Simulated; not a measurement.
# Simulated STM of 2H-CrSTe on Al(111), part 3 of 4

What would an STM show on 2H-CrSTe on Al(111) at several biases?

Plane-wave DFT, PBE-D3(BJ), built-in PAW (the session's first sound run).

So far, work function, upper face (eV): step 2 (relaxation) 5.48; step 3 (band densities for the images) 5.48.

## 4. Another functional: hamiltonian.xc = "r2scan"

This step: plane-wave DFT, r2SCAN, built-in PAW; Tersoff-Hamann images, but for the change named below.

The geometry is kept and the functional is r2SCAN; other changes against the main runs: but for the change named below files, cutoff 420 → 500 and no dispersion term, which doesn't act on the electrons.

input.yaml

```yaml
crystal:
  lattice:
    - [5.8283509675, 0.0, 0.0]
    - [-2.9141754837, 5.0475, 0.0]
    - [0.0, 0.0, 30.0884168657]
  atoms:
    - { symbol: Al, position: [0.0, 0.0, 0.282500739] }
    - { symbol: Al, position: [0.0, 0.5, 0.282500739] }
    - { symbol: Al, position: [0.5, 0.0, 0.282500739] }
    - { symbol: Al, position: [0.5, 0.5, 0.282500739] }
    - { symbol: Al, position: [0.3333333333, 0.1666666667, 0.3602139866] }
    - { symbol: Al, position: [0.3333333333, 0.6666666667, 0.3602139866] }
    - { symbol: Al, position: [0.8333333333, 0.1666666667, 0.3602139866] }
    - { symbol: Al, position: [0.8333333333, 0.6666666667, 0.3602139866] }
    - { symbol: Al, position: [0.1669818397, 0.33311587, 0.4340011306] }
    - { symbol: Al, position: [0.1666666667, 0.8333333333, 0.4345815105] }
    - { symbol: Al, position: [0.66688413, 0.3338659696, 0.4340011306] }
    - { symbol: Al, position: [0.6661340304, 0.8330181603, 0.4340011306] }
    - { symbol: Al, position: [-0.0009280632, -0.0008956446, 0.5091407812] }
    - { symbol: Al, position: [0.0008956446, 0.4999675814, 0.5091407812] }
    - { symbol: Al, position: [0.5000324186, 0.0009280632, 0.5091407812] }
    - { symbol: Al, position: [0.5, 0.5, 0.5111978891] }
    - { symbol: Te, position: [0.5, 0.5, 0.6065919821] }
    - { symbol: Te, position: [0.8333333333, 0.1666666667, 0.6039185056] }
    - { symbol: Te, position: [0.1666666667, 0.8333333333, 0.6038928224] }
    - { symbol: Cr, position: [0.4999012604, 0.8377797205, 0.6644092108] }
    - { symbol: Cr, position: [0.8378784601, 0.5000987396, 0.6644092108] }
    - { symbol: Cr, position: [0.1622202795, 0.1621215399, 0.6644092108] }
    - { symbol: S, position: [0.5, 0.5, 0.7065102338] }
    - { symbol: S, position: [0.8333333333, 0.1666666667, 0.7072791159] }
    - { symbol: S, position: [0.1666666667, 0.8333333333, 0.7073053615] }
kpoints:
  mp_grid: { grid: [12, 12, 1] }
hamiltonian:
  xc: r2scan
scf:
  occupations: { method: fermi_dirac, width: 0.05 }
  convergence: { dr2_threshold: 1.0e-09 }
  n_extra_bands: 46
efield:
  axis: 3
  dipole_correction: true
  ramp_position: 0.97
  ramp_width: 0.06
output:
  band_densities: [{ e_range: [-1.0, 0] }, { e_range: [0, 1.0] }]
  write_potential: true
  write_density: true
  volumetric_format: npy
```

The run is started by

```
dft run input.yaml --threads 4 --pin off --max-ram 12288MiB --backend cpu --events-out ev --progress --plain --runs-dir out
```

Numbers of over 12 decimals in the logs are rounded to 6 here.

The program printed:

```text
[...]
Crystal: 25 atoms, lattice volume = 885.159 Å³
Basis set: ecut = 500 eV, 22585 PW (Γ), exchange–correlation on 180×180×900 points (64 copies of the dense FFT grid, shifted against one another)
Bands: 124, of which v1, the nominal top of the filled ones, is band 78 counted from 1 (77 counted from 0)
Symmetry: 3 space group operations
[...]
k-points: 26 of 144 (time reversal used)
[...]
SCF iter   1: F=—  HF=-42494.912887 eV  |F-HF|=—  |Δ(HF+E_count)|=         —  Δρ=1.45e-2  dr2=1.24e1  dr2_τ=1.74e-1  ethr=1.77e-3  p=-0.277 e·Å  D=-5.66e-2 V/Å  ΔV_dip=1.70 eV  dr2_dipole=5.27e0  V_vac-E_F(+/−)=5.47/3.77 eV  ⟨swp⟩=7.2  Hψ=15573  notcnv=0  defer=508
[...]
SCF iter  13: F=-42494.909692 eV  HF=-42494.909692 eV  |F-HF|=8.00e-11  |Δ(HF+E_count)|=  3.64e-11  Δρ=7.06e-8  dr2=1.03e-10  dr2_τ=1.12e-12  ethr=1.00e-12  p=-0.262 e·Å  D=-5.36e-2 V/Å  ΔV_dip=1.61 eV  dr2_dipole=2.14e-11  V_vac-E_F(+/−)=5.66/4.05 eV  ⟨swp⟩=3.8  Hψ=7560  notcnv=0
SCF 1 converged in 13 iterations: F = -42494.909692 eV  dr2 = 1.03e-10
[...]
SCF converged after 13 iterations
Free energy (F): -42494.909692 eV
[...]
Internal energy: -42494.811646 eV  (E = F + TS)
E sigma→0 (E₀):  -42494.860669 eV
Entropy (-TS):   -0.098046 eV (-3.922 meV/atom)
Fermi energy:    2.303342 eV
Dipole field:    D = -0.053581 V/Å  (p = -0.262101 e·Å, saw-weighted, corrected)
Work function:   Φ+ = 5.6618 eV   Φ− = 4.0496 eV
[...]
--- Band table (eV; the first three rows and the last of 26) ---
  k-point 0: bands = [... 74 lower, 1.4826, 1.4826, 2.0881, 2.0881, 2.3345, 2.3345, 2.4279, 2.5282, ... 42 higher]
  k-point 1: bands = [... 74 lower, 1.4432, 1.4864, 1.7405, 1.9066, 2.1925, 2.3025, 2.3418, 2.4098, ... 42 higher]
  k-point 2: bands = [... 74 lower, 1.4289, 1.5023, 1.6702, 1.9076, 2.1318, 2.3412, 2.3690, 2.3824, ... 42 higher]
  k-point 25: bands = [... 74 lower, 1.5524, 1.6599, 1.7593, 2.5289, 2.7602, 2.7768, 2.8861, 2.9332, ... 42 higher]
--- Band densities, each state counted as filled ---
  window                                       electrons  max residual (eV)  cut levels
  e_range: [-1, 0]                             13.069444             4.3e-6           0
  e_range: [0, 1]                              15.847222             4.6e-4           0
```

Run time: 4.8 min. Hardware: 4 threads of Arm Neoverse V1, shared host; peak memory 7.1 GiB; 19 min of CPU time.

This step gave:

| Item | Value |
| --- | --- |
| energy at zero smearing | -42494.8607 eV |
| work function, upper face | 5.662 eV |
| work function, lower face | 4.050 eV |
| dipole along the normal | -0.2621 e·Å |
| decay constant at -1 V | 1.357 Å⁻¹ |
| decay constant at +1 V | 1.237 Å⁻¹ |
| step between the vacuum levels | 1.612 eV |

Tip height over the top atom over a1 and a2. Constant current at the density 5.926e-05 e/Å^3, sample bias -1 V.

Ten even steps from '_' (2.66 Å) to '@' (3.20 Å):
```
====++**##%%%%####++==----==++****####**++====
++**##%%@@@@%%%%##++--::::--==++++++++++======
**##%%@@@@@@@@%%**++::......--==============++
##%%@@@@@@@@@@##**--..____..::--======--==++**
##%%@@@@@@@@%%**++::____..::--============++##
##%%@@@@@@%%##++--::..::--====++++========++##
##%%%%%%%%##**==--::--==++******++++======++**
**########**++==--==++**########**++==--==++**
++******++++======++####%%%%%%##**==--::--==++
==++++++========**##%%@@@@@@%%##**==::....--==
--============++##%%@@@@@@@@%%##++--..__..::--
--==========++**##%%@@@@@@@@##**==::____..::--
============++**%%%%@@@@@@%%##++--..__..::--==
++++++======++**##%%%%%%%%##++==::::::--++++++
****++==--==++**####%%####**==------++****####
##**++------==++********++========++**##%%%%##
##**==--::::--==++++++++======++**##%%@@@@%%%%
##++--..__..::--==============**##%%@@@@@@@@%%
##++::______::----==========++##%%@@@@@@@@@@##
**--..____..--============++**##%%@@@@@@@@%%**
==--....::--==++++++======++**##%%@@@@@@%%##++
--::----++++******++======++**##%%%%%%%%##**==
----==**########**++==----==++**########**++==
```
Columns: a1 from 0 to 0.978; rows upwards: a2 from 0 to 0.978.

Tip height over the top atom over a1 and a2. Constant current at the density 4.544e-05 e/Å^3, sample bias +1 V.

Ten even steps from '0' (2.86 Å) to '9' (3.16 Å):
```
23467777643223455655432
35678887643112344443223
46899987542001223322224
67899987531000122211235
68999976410001122211245
78998864210012232222346
67887653211234443222346
56766432123455554322245
45554322235666654211234
34332222356777654210123
23221123567887653100012
22221224578887642000012
33221234677876531001223
44322234677765321112344
54322234566553211235566
65321123444432223457777
65311112333222234678887
64210011222212346789987
63100011221112457899987
52100112222223568999876
32112233332223568898764
22234455443233567887653
22356676543223456665432
```
Columns: a1 from 0 to 0.978; rows upwards: a2 from 0 to 0.978.

The work function comes to 5.66 eV, +0.18 eV from the first level.

## 5. Another functional: hamiltonian.xc = "lda"

This step: plane-wave DFT, LDA, built-in PAW; Tersoff-Hamann images, but for the change named below.

The geometry is kept and the functional is LDA; other changes against the main runs: but for the change named below files and no dispersion term, which doesn't act on the electrons.

input.yaml, as its differences from that of step 4:

```diff
@@ -34,3 +34,3 @@
 hamiltonian:
-  xc: r2scan
+  xc: lda
 scf:
```

The program printed:

```text
[...]
Crystal: 25 atoms, lattice volume = 885.159 Å³
Basis set: ecut = 420 eV, 17321 PW (Γ)
Bands: 124, of which v1, the nominal top of the filled ones, is band 78 counted from 1 (77 counted from 0)
Symmetry: 3 space group operations
[...]
k-points: 26 of 144 (time reversal used)
[...]
SCF iter   1: F=—  HF=-41264.844105 eV  |F-HF|=—  |Δ(HF+E_count)|=         —  Δρ=6.00e-3  dr2=4.59e0  ethr=1.77e-3  p=-0.277 e·Å  D=-5.66e-2 V/Å  ΔV_dip=1.70 eV  dr2_dipole=2.42e0  V_vac-E_F(+/−)=5.78/4.07 eV  ⟨swp⟩=7.2  Hψ=15405  notcnv=0  defer=487
[...]
SCF iter  12: F=-41264.767758 eV  HF=-41264.767758 eV  |F-HF|=3.71e-10  |Δ(HF+E_count)|=  7.13e-10  Δρ=1.54e-7  dr2=4.32e-10  ethr=1.00e-12  p=-0.250 e·Å  D=-5.10e-2 V/Å  ΔV_dip=1.54 eV  dr2_dipole=3.96e-11  V_vac-E_F(+/−)=5.71/4.17 eV  ⟨swp⟩=24.2  Hψ=19463  notcnv=0
SCF 1 converged in 12 iterations: F = -41264.767758 eV  dr2 = 4.32e-10
[...]
SCF converged after 12 iterations
Free energy (F): -41264.767758 eV
[...]
Internal energy: -41264.660657 eV  (E = F + TS)
E sigma→0 (E₀):  -41264.714207 eV
Entropy (-TS):   -0.107100 eV (-4.284 meV/atom)
Fermi energy:    2.136832 eV
Dipole field:    D = -0.051043 V/Å  (p = -0.249685 e·Å, saw-weighted, corrected)
Work function:   Φ+ = 5.7063 eV   Φ− = 4.1705 eV
[...]
--- Band table (eV; the first three rows and the last of 26) ---
  k-point 0: bands = [... 74 lower, 1.3074, 1.3074, 1.9149, 1.9149, 2.1422, 2.1422, 2.2597, 2.2996, ... 42 higher]
  k-point 1: bands = [... 74 lower, 1.2693, 1.3183, 1.5563, 1.7277, 1.9731, 2.1258, 2.1557, 2.2500, ... 42 higher]
  k-point 2: bands = [... 74 lower, 1.2569, 1.3449, 1.4966, 1.7197, 1.9336, 2.1866, 2.1989, 2.2056, ... 42 higher]
  k-point 25: bands = [... 74 lower, 1.4400, 1.5915, 1.6726, 2.2354, 2.5804, 2.5979, 2.6424, 2.7606, ... 42 higher]
--- Band densities, each state counted as filled ---
  window                                       electrons  max residual (eV)  cut levels
  e_range: [-1, 0]                             13.541667             4.7e-6           0
  e_range: [0, 1]                              16.597222             3.9e-4           0
```

It took 2.4 min on 4 threads; peak memory 4.6 GiB; 9.5 min of CPU time.

This step gave:

```yaml
energy_at_zero_smearing: -41264.7142 eV
work_function_upper_face: 5.706 eV
work_function_lower_face: 4.170 eV
dipole_along_the_normal: -0.2497 e·Å
decay_constant_at_minus_1_v: 1.342 Å⁻¹
decay_constant_at_plus_1_v: 1.227 Å⁻¹
step_between_the_vacuum_levels: 1.536 eV
```

Tip height over the top atom over a1 and a2. Constant current at the density 7.055e-05 e/Å^3, sample bias -1 V.

Ten even steps from '0' (2.67 Å) to '9' (3.20 Å):
```
45788887542245666544
57899987521124454444
78999986410023444445
78999875200133444446
78998764212345544456
78887643335666654446
67776543467777653345
55554445678887643224
44444456789987631012
34444467899987520012
44444567899876310124
55444567888764322455
76543467777653345677
76433356666544467888
76421234554445678998
75200133444446789998
64100234444457899998
52112445444457899987
42245666544457888875
34567777543456777754
```
Columns: a1 from 0 to 0.95; rows upwards: a2 from 0 to 0.95.

Tip height over the top atom over a1 and a2. Constant current at the density 5.725e-05 e/Å^3, sample bias +1 V.

Ten even steps from '0' (2.85 Å) to '9' (3.16 Å):
```
34678876432234554432
46899986420112333223
57999975310012222224
68999864100012221234
78998752101223322235
67876532123444432235
56654322345665432224
44443223467776431113
33322234678876420012
22221245788875310002
33222346788764200123
44322346777642111344
64322245665432224566
65321234444322356787
75210123332223578998
64100012221234689998
53100122222246799997
42011233322346899986
32234554432346788764
23456765432345676643
```
Columns: a1 from 0 to 0.95; rows upwards: a2 from 0 to 0.95.

The work function comes to 5.71 eV, +0.22 eV from the first level.

## 6. The same run with other settings

This step: plane-wave DFT, PBE-D3(BJ), built-in PAW; Tersoff-Hamann images.

A run with a changed input: it repeats the earlier run that gave the images with kpoints.mp_grid.grid from [12, 12, 1] to [3, 3, 1]; its output block differs too.

input.yaml, as its differences from that of step 5:

```diff
@@ -32,5 +32,6 @@
 kpoints:
-  mp_grid: { grid: [12, 12, 1] }
+  mp_grid: { grid: [3, 3, 1] }
 hamiltonian:
-  xc: lda
+  xc: pbe
+  dispersion: d3bj
 scf:
```

The program printed:

```text
[...]
Crystal: 25 atoms, lattice volume = 885.159 Å³
Basis set: ecut = 420 eV, 17321 PW (Γ)
Bands: 124, of which v1, the nominal top of the filled ones, is band 78 counted from 1 (77 counted from 0)
Symmetry: 3 space group operations
[...]
k-points: 3 of 9 (time reversal used)
[...]
SCF iter   1: F=—  HF=-42387.063602 eV  |F-HF|=—  |Δ(HF+E_count)|=         —  Δρ=3.77e-3  dr2=2.07e0  ethr=1.77e-3  p=-0.277 e·Å  D=-5.66e-2 V/Å  ΔV_dip=1.70 eV  dr2_dipole=9.78e-1  V_vac-E_F(+/−)=5.46/3.76 eV  ⟨swp⟩=7.3  Hψ=1807  notcnv=0  defer=52
[...]
SCF iter  14: F=-42387.030309 eV  HF=-42387.030309 eV  |F-HF|=6.48e-10  |Δ(HF+E_count)|=  2.98e-10  Δρ=8.76e-8  dr2=3.25e-10  ethr=1.00e-12  p=-0.249 e·Å  D=-5.10e-2 V/Å  ΔV_dip=1.53 eV  dr2_dipole=6.02e-11  V_vac-E_F(+/−)=5.49/3.96 eV  ⟨swp⟩=21.7  Hψ=2044  notcnv=0
SCF 1 converged in 14 iterations: F = -42387.030309 eV  dr2 = 3.25e-10
[...]
SCF converged after 14 iterations
Free energy (F): -42387.030309 eV
[...]
Internal energy: -42386.912484 eV  (E = F + TS)
E sigma→0 (E₀):  -42386.971397 eV
Entropy (-TS):   -0.117825 eV (-4.713 meV/atom)
Fermi energy:    2.406397 eV
Dipole field:    D = -0.050957 V/Å  (p = -0.249266 e·Å, saw-weighted, corrected)
Work function:   Φ+ = 5.4922 eV   Φ− = 3.9590 eV
[...]
--- Band table (eV) ---
  k-point 0: bands = [... 74 lower, 1.5833, 1.5833, 2.1430, 2.1430, 2.3784, 2.3784, 2.4900, 2.5013, ... 42 higher]
  k-point 1: bands = [... 74 lower, 1.6921, 1.9326, 2.1605, 2.3443, 2.5037, 2.6099, 2.6785, 2.7983, ... 42 higher]
  k-point 2: bands = [... 74 lower, 1.6889, 1.7529, 1.8328, 2.4304, 2.8330, 2.8521, 2.8820, 3.0481, ... 42 higher]
--- Band densities, each state counted as filled ---
  window                                       electrons  max residual (eV)  cut levels
  e_range: [-1, 0]                             11.555556             2.0e-6           0
  e_range: [0, 1]                              17.777778             3.8e-4           0
```

It took 17 s on 4 threads; peak memory 1.8 GiB.

```tsv
quantity	this run	earlier run	difference
work function, upper face (eV)	5.492	5.483	0.0089
work function, lower face (eV)	3.959	4.007	-0.048
dipole along the normal (e·Å)	-0.2493	-0.2400	-0.0093
decay constant at -1 V (Å⁻¹)	1.333	1.313	0.020
corrugation at -1 V, setpoint from 3 Å (Å)	0.5959	0.5558	0.040
decay constant at +1 V (Å⁻¹)	1.189	1.196	-0.0065
corrugation at +1 V, setpoint from 3 Å (Å)	0.3184	0.3217	-0.0033
```

What moves beyond 0.01 in its unit (for the dipole 0.5 % and 5e-5 e·Å, for corrugations under 0.1 Å a tenth of their size): dipole along the normal (-0.00926 e·Å), work function, lower face (-0.0481 eV), corrugation at -1 V, setpoint from 3 Å (+0.0401 Å) and decay constant at -1 V (+0.0201 Å⁻¹).

The change shows in the results, which are not taken further.

(Continued in part 4 of 4.)

[Logs are printed without paths, hosts, clocks, repeated set-up lines and the standing remarks that a program may print on its own settings, such as how far it seeks lower states.]

[Hosts, paths, dates, database ids (printed as entryN), source tags and the programs' standing remarks are cut or masked in the printed files.]
